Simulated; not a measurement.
# Simulated STM of Au(100)-(3x1)-C, top site, part 2 of 4

Aim: Tersoff-Hamann images and vacuum spectra of Au(100)-(3x1)-C, top site.

Plane-wave DFT, PBE-D3(BJ), built-in PAW (the session's first sound run).

So far, work function, upper face (eV): step 2 (relaxation) 5.78.

### Step 3. Images and spectra

This step: plane-wave DFT, PBE-D3(BJ), built-in PAW; Tersoff-Hamann images.

In the Tersoff-Hamann model the current follows the density of the states between the Fermi level and the bias, at the tip's place. That density is a faint tail, so the mesh is dense, empty bands are added and converged tightly, and narrow windows give the spectrum.

File input.yaml:

```yaml
crystal:
  lattice:
    - [8.6549870017, 0.0, 0.0]
    - [0.0, 2.8849956672, 0.0]
    - [0.0, 0.0, 25.2819842738]
  atoms:
    - { symbol: Au, position: [0.16666667, 0.5, 0.3362077876] }
    - { symbol: Au, position: [0.5, 0.5, 0.3362077876] }
    - { symbol: Au, position: [0.83333333, 0.5, 0.3362077876] }
    - { symbol: Au, position: [0.0, 0.0, 0.4168976567] }
    - { symbol: Au, position: [0.33333333, 0.0, 0.4168976567] }
    - { symbol: Au, position: [0.66666667, 0.0, 0.4168976567] }
    - { symbol: Au, position: [0.163876293, 0.5, 0.499688714] }
    - { symbol: Au, position: [0.5, 0.5, 0.498633638] }
    - { symbol: Au, position: [0.836123707, 0.5, 0.499688714] }
    - { symbol: Au, position: [0.0, 0.0, 0.5864856065] }
    - { symbol: Au, position: [0.33640219, 0.0, 0.5812869588] }
    - { symbol: Au, position: [0.66359781, 0.0, 0.5812869588] }
    - { symbol: C, position: [0.0, 0.0, 0.66075911] }
kpoints:
  mp_grid: { grid: [8, 20, 1] }
hamiltonian:
  xc: pbe
  dispersion: d3bj
scf:
  occupations: { method: fermi_dirac, width: 0.05 }
  convergence: { dr2_threshold: 1.0e-09 }
  n_extra_bands: 26
efield:
  axis: 3
  dipole_correction: true
  ramp_position: 0.97
  ramp_width: 0.06
output:
  band_densities:
    - { e_range: [-0.05, 0] }
    - { e_range: [-0.4, 0] }
    - { e_range: [-1.2, 0] }
    - { e_range: [0, 0.05] }
    - { e_range: [0, 0.4] }
    - { e_range: [0, 1.2] }
    - { e_range: [-2.0, -1.8] }
    - { e_range: [-1.8, -1.6] }
    - { e_range: [-1.6, -1.4] }
    - { e_range: [-1.4, -1.2] }
    - { e_range: [-1.2, -1.0] }
    - { e_range: [-1.0, -0.8] }
    - { e_range: [-0.8, -0.6] }
    - { e_range: [-0.6, -0.4] }
    - { e_range: [-0.4, -0.2] }
    - { e_range: [-0.2, 0.0] }
    - { e_range: [0.0, 0.2] }
    - { e_range: [0.2, 0.4] }
    - { e_range: [0.4, 0.6] }
    - { e_range: [0.6, 0.8] }
    - { e_range: [0.8, 1.0] }
    - { e_range: [1.0, 1.2] }
    - { e_range: [1.2, 1.4] }
    - { e_range: [1.4, 1.6] }
    - { e_range: [1.6, 1.8] }
    - { e_range: [1.8, 2.0] }
  band_residual_tolerance: 0.0001
  dos: { projected: true, e_range: [-5, 4] }
  write_potential: true
  write_density: true
  volumetric_format: npy
```

The run is started by

```console
$ dft run input.yaml --threads 4 --pin off --max-ram 12288MiB --backend cpu --events-out ev --progress --plain --runs-dir out
```

Numbers of over 12 decimals in the logs are rounded to 6 here.

What it wrote:

```text
[...]
Crystal: 13 atoms, lattice volume = 631.281 Å³
Basis set: ecut = 420 eV, 12321 PW (Γ)
Bands: 142, of which v1, the nominal top of the filled ones, is band 116 counted from 1 (115 counted from 0)
Symmetry: 4 space group operations
[...]
k-points: 55 of 160
[...]
SCF iter   1: F=—  HF=-158040.919175 eV  |F-HF|=—  |Δ(HF+E_count)|=         —  Δρ=3.41e-3  dr2=9.08e-1  ethr=1.77e-3  p=-0.158 e·Å  D=-4.52e-2 V/Å  ΔV_dip=1.14 eV  dr2_dipole=4.59e-1  V_vac-E_F(+/−)=5.85/4.70 eV  ⟨swp⟩=7.7  Hψ=33945  notcnv=0  defer=529
[...]
SCF iter  11: F=-158040.899010 eV  HF=-158040.899010 eV  |F-HF|=2.91e-10  |Δ(HF+E_count)|=   1.95e-9  Δρ=1.09e-7  dr2=9.25e-11  ethr=1.00e-12  p=-0.094 e·Å  D=-2.69e-2 V/Å  ΔV_dip=0.68 eV  dr2_dipole=1.59e-12  V_vac-E_F(+/−)=5.80/5.12 eV  ⟨swp⟩=5.0  Hψ=17725  notcnv=0
SCF 1 converged in 11 iterations: F = -158040.899010 eV  dr2 = 9.25e-11
[...]
SCF converged after 11 iterations
Free energy (F): -158040.899010 eV
[...]
Internal energy: -158040.855957 eV  (E = F + TS)
E sigma→0 (E₀):  -158040.877484 eV
Entropy (-TS):   -0.043053 eV (-3.312 meV/atom)
Fermi energy:    3.153498 eV
Dipole field:    D = -0.026864 V/Å  (p = -0.093719 e·Å, saw-weighted, corrected)
Work function:   Φ+ = 5.7978 eV   Φ− = 5.1186 eV
[...]
--- Band table (eV; the first three rows and the last of 55) ---
  k-point 0: bands = [... 112 lower, 1.3093, 1.3347, 1.3718, 1.4195, 1.9391, 2.3677, 2.6939, 3.7823, ... 22 higher]
  k-point 1: bands = [... 112 lower, 1.2948, 1.3104, 1.3635, 1.3994, 2.0353, 2.4673, 2.8035, 3.8080, ... 22 higher]
  k-point 2: bands = [... 112 lower, 1.2419, 1.3458, 1.3544, 1.4362, 2.2651, 2.7067, 3.0816, 3.8821, ... 22 higher]
  k-point 54: bands = [... 112 lower, 3.5687, 3.6467, 3.8091, 3.8422, 4.3473, 4.4882, 4.4904, 4.8156, ... 22 higher]
--- Band densities, each state counted as filled ---
  window                                       electrons  max residual (eV)  cut levels
  e_range: [-0.05, 0]                           0.200000             2.2e-6           0
  e_range: [-0.4, 0]                            2.025000             2.8e-6           0
  e_range: [-1.2, 0]                            5.512500             2.8e-6           0
  e_range: [0, 0.05]                            0.275000             3.7e-6           0
  e_range: [0, 0.4]                             2.000000             4.7e-5           0
  e_range: [0, 1.2]                             6.162500             4.7e-5           0
  e_range: [-2, -1.8]                           5.837500             1.8e-6           0
  e_range: [-1.8, -1.6]                         2.975000             1.9e-6           0
  e_range: [-1.6, -1.4]                         1.362500             1.8e-6           0
  e_range: [-1.4, -1.2]                         0.962500             2.3e-6           0
  e_range: [-1.2, -1]                           0.987500             2.1e-6           0
  e_range: [-1, -0.8]                           0.700000             2.0e-6           0
  e_range: [-0.8, -0.6]                         0.825000             2.3e-6           0
  e_range: [-0.6, -0.4]                         0.975000             2.4e-6           0
  e_range: [-0.4, -0.2]                         0.912500             2.3e-6           0
  e_range: [-0.2, 0]                            1.112500             2.8e-6           0
  e_range: [0, 0.2]                             0.812500             4.2e-5           0
  e_range: [0.2, 0.4]                           1.187500             4.7e-5           0
  e_range: [0.4, 0.6]                           1.212500             4.6e-5           0
  e_range: [0.6, 0.8]                           1.050000             3.7e-5           0
  e_range: [0.8, 1]                             0.962500             4.4e-5           0
  e_range: [1, 1.2]                             0.937500             3.3e-5           0
  e_range: [1.2, 1.4]                           1.012500             3.9e-5           0
  e_range: [1.4, 1.6]                           0.825000             4.5e-5           0
  e_range: [1.6, 1.8]                           1.112500             4.4e-5           0
  e_range: [1.8, 2]                             1.025000             4.2e-5           0
```

The job ended after 3.5 min (4 threads of Arm Neoverse V2, shared host; peak memory 5.2 GiB).

Numbers from this step:

| Property | Result |
| --- | --- |
| energy at zero smearing | -158040.8775 eV |
| work function, upper face | 5.798 eV |
| work function, lower face | 5.119 eV |
| dipole along the normal | -0.09372 e·Å |
| decay constant at -0.05 V | 1.381 Å⁻¹ |
| decay constant at -0.4 V | 1.399 Å⁻¹ |
| decay constant at -1.2 V | 1.410 Å⁻¹ |
| decay constant at +0.05 V | 1.378 Å⁻¹ |
| decay constant at +0.4 V | 1.402 Å⁻¹ |
| decay constant at +1.2 V | 1.318 Å⁻¹ |
| step between the vacuum levels | 0.6792 eV |

Tip height over the top atom over a1 and a2. Constant current at the density 3.661e-08 e/Å^3, sample bias +0.4 V.

Values in Å, 12 rows by 16 columns, each cell a mean:
```
5.31 5.27 5.19 5.06 4.87 4.63 4.33 4.08 4.01 4.18 4.47 4.75 4.97 5.13 5.23 5.29
5.30 5.27 5.19 5.05 4.87 4.62 4.33 4.07 4.00 4.18 4.47 4.74 4.96 5.12 5.23 5.29
5.30 5.26 5.18 5.05 4.86 4.62 4.32 4.07 4.00 4.17 4.46 4.74 4.96 5.12 5.22 5.28
5.29 5.25 5.17 5.04 4.85 4.61 4.32 4.06 3.99 4.17 4.45 4.73 4.95 5.11 5.22 5.28
5.28 5.25 5.17 5.04 4.85 4.60 4.31 4.06 3.99 4.16 4.45 4.73 4.94 5.10 5.21 5.27
5.28 5.25 5.17 5.03 4.85 4.60 4.31 4.06 3.99 4.16 4.45 4.72 4.94 5.10 5.21 5.27
5.28 5.25 5.17 5.04 4.85 4.60 4.31 4.06 3.99 4.16 4.45 4.72 4.94 5.10 5.21 5.27
5.29 5.25 5.17 5.04 4.85 4.61 4.31 4.06 3.99 4.17 4.45 4.73 4.95 5.11 5.22 5.27
5.29 5.26 5.18 5.05 4.86 4.61 4.32 4.06 4.00 4.17 4.46 4.73 4.95 5.11 5.22 5.28
5.30 5.27 5.18 5.05 4.87 4.62 4.33 4.07 4.00 4.18 4.47 4.74 4.96 5.12 5.23 5.29
5.31 5.27 5.19 5.06 4.87 4.63 4.33 4.07 4.01 4.18 4.47 4.75 4.96 5.13 5.23 5.29
5.31 5.27 5.19 5.06 4.87 4.63 4.34 4.08 4.01 4.18 4.47 4.75 4.97 5.13 5.24 5.30
```
Columns: a1 from 0 to 0.967; rows upwards: a2 from 0 to 0.95.

Tip height over the top atom over a1 and a2. Constant current at the density 1.584e-07 e/Å^3, sample bias +1.2 V.

Ten even steps from '_' (4.45 Å) to '@' (5.25 Å):
```
@@@@@@@@@@%%####**++--::..__________..::--++**####%%@@@@@@@@
@@@@@@@@@@%%####**++--::..__________..::--++**####%%@@@@@@@@
@@@@@@@@@@%%##****==--::..__________..::--==****##%%@@@@@@@@
@@@@@@@@%%%%##**++==--::..__________..::--==++**##%%%%@@@@@@
@@@@@@@@%%%%##**++==--::..__________..::--==++**##%%%%@@@@@@
@@@@@@@@%%%%##**++==--::..__________..::--==++**##%%%%@@@@@@
@@@@@@@@%%%%##**++==--::..__________..::--==++**##%%%%@@@@@@
@@@@@@@@%%%%##**++==--::..__________..::--==++**##%%%%@@@@@@
@@@@@@@@%%%%##**++==--::..__________..::--==++**##%%%%@@@@@@
@@@@@@@@%%%%##**++==--::..__________..::--==++**##%%%%@@@@@@
@@@@@@@@%%%%##**++==--::..__________..::--==++**##%%%%@@@@@@
@@@@@@@@%%%%##**++==--::..__________..::--==++**##%%%%@@@@@@
@@@@@@@@%%%%##**++==--::..__________..::--==++**##%%%%@@@@@@
@@@@@@@@%%%%##**++==--::..__________..::--==++**##%%%%@@@@@@
@@@@@@@@%%%%##**++==--::..__________..::--==++**##%%%%@@@@@@
@@@@@@@@%%%%##**++==--::..__________..::--==++**##%%%%@@@@@@
@@@@@@@@@@%%##****==--::..__________..::--==****##%%@@@@@@@@
@@@@@@@@@@%%####**++--::..__________..::--++**####%%@@@@@@@@
@@@@@@@@@@%%####**++--::..__________..::--++**####%%@@@@@@@@
@@@@@@@@@@%%####**++--::..__________..::--++**####%%@@@@@@@@
```
Columns: a1 from 0 to 0.967; rows upwards: a2 from 0 to 0.95.

Tip height over the top atom over a1 and a2. Constant current at the density 4.080e-08 e/Å^3, sample bias -0.4 V.

Ten even steps from '_' (3.96 Å) to '@' (5.32 Å):
```
@@@@@@@@@@%%####**++==::..__________..::==++**####%%@@@@@@@@
@@@@@@@@@@%%####**++==::..__________..::==++**####%%@@@@@@@@
@@@@@@@@@@%%####**++==::..__________..::==++**####%%@@@@@@@@
@@@@@@@@@@%%####**++==::..__________..::==++**####%%@@@@@@@@
@@@@@@@@@@%%####**++==::..__________..::==++**####%%@@@@@@@@
@@@@@@@@@@%%####**++==::..__________..::==++**####%%@@@@@@@@
@@@@@@@@@@%%####**++==::..__________..::==++**####%%@@@@@@@@
@@@@@@@@@@%%####**++==::..__________..::==++**####%%@@@@@@@@
@@@@@@@@@@%%####**++==::..__________..::==++**####%%@@@@@@@@
@@@@@@@@@@%%####**++==::..__________..::==++**####%%@@@@@@@@
@@@@@@@@@@%%####**++==::..__________..::==++**####%%@@@@@@@@
@@@@@@@@@@%%####**++==::..__________..::==++**####%%@@@@@@@@
@@@@@@@@@@%%####**++==::..__________..::==++**####%%@@@@@@@@
@@@@@@@@@@%%####**++==::..__________..::==++**####%%@@@@@@@@
@@@@@@@@@@%%####**++==::..__________..::==++**####%%@@@@@@@@
@@@@@@@@@@%%####**++==::..__________..::==++**####%%@@@@@@@@
@@@@@@@@@@%%####**++==::..__________..::==++**####%%@@@@@@@@
@@@@@@@@@@%%####**++==::..__________..::==++**####%%@@@@@@@@
@@@@@@@@@@%%####**++==::..__________..::==++**####%%@@@@@@@@
@@@@@@@@@@%%####**++==::..__________..::==++**####%%@@@@@@@@
```
Columns: a1 from 0 to 0.967; rows upwards: a2 from 0 to 0.95.

Tip height over the top atom over a1 and a2. Constant current at the density 2.204e-05 e/Å^3, sample bias -1.2 V.

Values in Å, 12 rows by 16 columns, each cell a mean:
```
3.40 3.33 3.18 2.94 2.59 2.21 1.94 1.83 1.81 1.87 2.04 2.38 2.76 3.06 3.27 3.38
3.39 3.33 3.18 2.93 2.59 2.20 1.93 1.82 1.81 1.86 2.04 2.38 2.76 3.06 3.26 3.37
3.39 3.32 3.17 2.92 2.58 2.19 1.93 1.82 1.80 1.85 2.03 2.37 2.75 3.05 3.25 3.36
3.37 3.31 3.16 2.91 2.57 2.18 1.92 1.80 1.79 1.84 2.02 2.36 2.74 3.04 3.24 3.35
3.37 3.30 3.15 2.90 2.56 2.18 1.91 1.80 1.78 1.83 2.01 2.35 2.73 3.03 3.23 3.34
3.36 3.30 3.15 2.90 2.56 2.17 1.90 1.79 1.77 1.83 2.01 2.35 2.73 3.03 3.23 3.34
3.36 3.30 3.15 2.90 2.56 2.17 1.91 1.79 1.77 1.83 2.01 2.35 2.73 3.03 3.23 3.34
3.37 3.31 3.16 2.91 2.56 2.18 1.91 1.80 1.78 1.84 2.02 2.35 2.73 3.04 3.24 3.35
3.38 3.32 3.16 2.92 2.57 2.19 1.92 1.81 1.79 1.85 2.02 2.36 2.74 3.05 3.25 3.36
3.39 3.33 3.17 2.93 2.58 2.20 1.93 1.82 1.80 1.86 2.04 2.37 2.75 3.06 3.26 3.37
3.40 3.33 3.18 2.93 2.59 2.21 1.94 1.83 1.81 1.87 2.04 2.38 2.76 3.06 3.26 3.37
3.40 3.34 3.19 2.94 2.59 2.21 1.94 1.83 1.81 1.87 2.05 2.38 2.76 3.07 3.27 3.38
```
Columns: a1 from 0 to 0.967; rows upwards: a2 from 0 to 0.95.

Density over a1 and a2. Constant height 5 Å over the top atom, sample bias -0.4 V.

Ten even steps from '0' (0.03 × 1e-7 e/Å³) to '9' (1.02 × 1e-7 e/Å³):
```
999865432100000000000123456899
999865432100000000000123456899
999865432100000000000123456899
999865432100000000000123456899
999865432100000000000123456899
999865432100000000000123456899
999865432100000000000123456899
999865432100000000000123456899
999865432100000000000123456899
999865432100000000000123456899
999865432100000000000123456899
999865432100000000000123456899
999865432100000000000123456899
999865432100000000000123456899
999865432100000000000123456899
999865432100000000000123456899
999865432100000000000123456899
999865432100000000000123456899
999865432100000000000123456899
999865432100000000000123456899
```
Columns: a1 from 0 to 0.967; rows upwards: a2 from 0 to 0.95.

The local density of states 4 A over the top atom by energy, zero at the Fermi level; values in e/(Å³ eV):

| energy (eV) | mean over the cell | over C (atom 13) | over Au (atom 10) |
| --- | --- | --- | --- |
| -1.90 | 3.7e-7 | 1.2e-6 | 1.2e-6 |
| -1.70 | 3.2e-7 | 1.1e-6 | 1.1e-6 |
| -1.50 | 4.0e-7 | 1.3e-6 | 1.3e-6 |
| -1.30 | 5.2e-7 | 1.5e-6 | 1.5e-6 |
| -1.10 | 7.7e-7 | 2.3e-6 | 2.3e-6 |
| -0.90 | 6.8e-7 | 2.1e-6 | 2.1e-6 |
| -0.70 | 8.0e-7 | 2.4e-6 | 2.4e-6 |
| -0.50 | 9.5e-7 | 2.5e-6 | 2.5e-6 |
| -0.30 | 1.5e-6 | 4.3e-6 | 4.3e-6 |
| -0.10 | 1.8e-6 | 5.0e-6 | 5.0e-6 |
| -0.03 | 1.0e-6 | 2.4e-6 | 2.4e-6 |
| 0.03 | 2.3e-6 | 6.8e-6 | 6.8e-6 |
| 0.10 | 1.4e-6 | 3.6e-6 | 3.6e-6 |
| 0.30 | 1.6e-6 | 4.7e-6 | 4.7e-6 |
| 0.50 | 2.6e-6 | 5.8e-6 | 5.8e-6 |
| 0.70 | 2.0e-6 | 3.2e-6 | 3.2e-6 |
| 0.90 | 1.4e-6 | 3.6e-6 | 3.6e-6 |
| 1.10 | 1.7e-6 | 4.0e-6 | 4.0e-6 |
| 1.30 | 2.0e-6 | 4.8e-6 | 4.8e-6 |
| 1.50 | 2.6e-6 | 5.2e-6 | 5.2e-6 |
| 1.70 | 2.9e-6 | 5.5e-6 | 5.5e-6 |
| 1.90 | 2.6e-6 | 5.5e-6 | 5.5e-6 |

States from 0 to 0.4 eV. Table of planar mean of the window's density by height over the top atom:

| height over the top atom (Å) | planar mean of the window's density (e/Å³) |
| --- | --- |
| 1.50 | 6.9e-4 |
| 1.75 | 3.4e-4 |
| 2.00 | 1.7e-4 |
| 2.25 | 8.3e-5 |
| 2.50 | 4.1e-5 |
| 2.75 | 2.0e-5 |
| 3.00 | 9.9e-6 |
| 3.25 | 4.9e-6 |
| 3.50 | 2.4e-6 |
| 3.75 | 1.2e-6 |
| 4.00 | 5.9e-7 |
| 4.25 | 2.9e-7 |
| 4.50 | 1.5e-7 |
| 4.75 | 7.3e-8 |
| 5.00 | 3.7e-8 |
| 5.25 | 1.8e-8 |
| 5.50 | 9.3e-9 |
| 5.75 | 4.7e-9 |
| 6.00 | 2.4e-9 |
| 6.25 | 1.2e-9 |
| 6.50 | 6.4e-10 |
| 6.75 | 3.4e-10 |
| 7.00 | 1.9e-10 |

Projected DOS per atom over height of the atomic layer and energy from the Fermi level. Layers: Au3 Au3 Au3 Au3 C from below.

Values in states/eV, 22 rows by 5 columns, each cell a mean:
```
0.12 0.10 0.10 0.14 0.14
0.19 0.14 0.14 0.14 0.11
0.29 0.21 0.20 0.21 0.13
0.29 0.24 0.25 0.24 0.52
0.17 0.22 0.22 0.19 0.95
0.20 0.22 0.25 0.24 0.80
0.19 0.21 0.22 0.22 1.10
0.20 0.22 0.21 0.24 1.21
0.23 0.23 0.20 0.31 1.84
0.25 0.23 0.21 0.31 1.50
0.29 0.27 0.25 0.31 1.01
0.28 0.25 0.24 0.24 0.59
0.43 0.29 0.31 0.28 0.65
0.85 0.69 0.62 0.57 0.31
2.63 2.70 2.24 1.53 0.23
3.39 2.25 1.93 2.60 0.35
2.77 1.50 1.88 2.12 0.30
3.07 1.65 2.15 2.33 0.50
2.47 1.31 1.54 2.22 0.44
2.50 2.24 2.18 2.23 0.41
1.94 2.22 2.54 1.79 0.36
1.58 2.03 2.21 2.17 0.52
```
Columns: height of the atomic layer (Å) from 8.5 to 16.7; rows upwards: energy from the Fermi level (eV) from -4.97 to 3.92.

Band density in the ca plane at fractional y = 0.000, with atoms of Au and C within 0.2 Å of it.

Ten steps, logarithmic in the rise over the least value, from '0' (0.00 × 1e-2 Å⁻³) to '9' (2.30 × 1e-2 Å⁻³), each cell a mean:
```
11111234432111113566863799742100000000000000
11111223321111113565644788642100000000000000
11111222221111112344323566531000000000000000
11111122222111111222223344321000000000000000
00011223332111111122222222110000000000000000
00111233343111111224422111000000000000000000
00111245543211101345532110000000000000000000
11111245532211111355432100000000000000000000
11111254542111112355332100000000000000000000
22221232332111112344332100000000000000000000
22221122221111111233321100000000000000000000
22221122221111111233321100000000000000000000
22221122322111112343322100000000000000000000
22211243442111112354332100000000000000000000
11111255532111111355432100000000000000000000
00111235543211001345432100000000000000000000
00111244443211101235532110000000000000000000
00111233332111111123322211100000000000000000
11011122322111111222222333210000000000000000
11111222221111111333223455421000000000000000
11111222221111112455434677642000000000000000
11111223422111113566754799742100000000000000
11111245532111112467863799742100000000000000
```
Columns run along c (16.0 Å, from fractional 0.31 to 0.94 of the cell), rows up along a (8.7 Å). Atoms in or near the plane, at fractional coordinates: Au at (0.42, 0.00), Au at (0.42, 0.33), Au at (0.42, 0.67), Au at (0.59, 0.00), Au at (0.58, 0.34), Au at (0.58, 0.66), C at (0.66, 0.00).

(Continued in part 3 of 4.)

[Logs are printed without paths, hosts, clocks, repeated set-up lines and the standing remarks that a program may print on its own settings, such as how far it seeks lower states.]

[Hosts, paths, dates, database ids (printed as entryN), source tags and the programs' standing remarks are cut or masked in the printed files.]
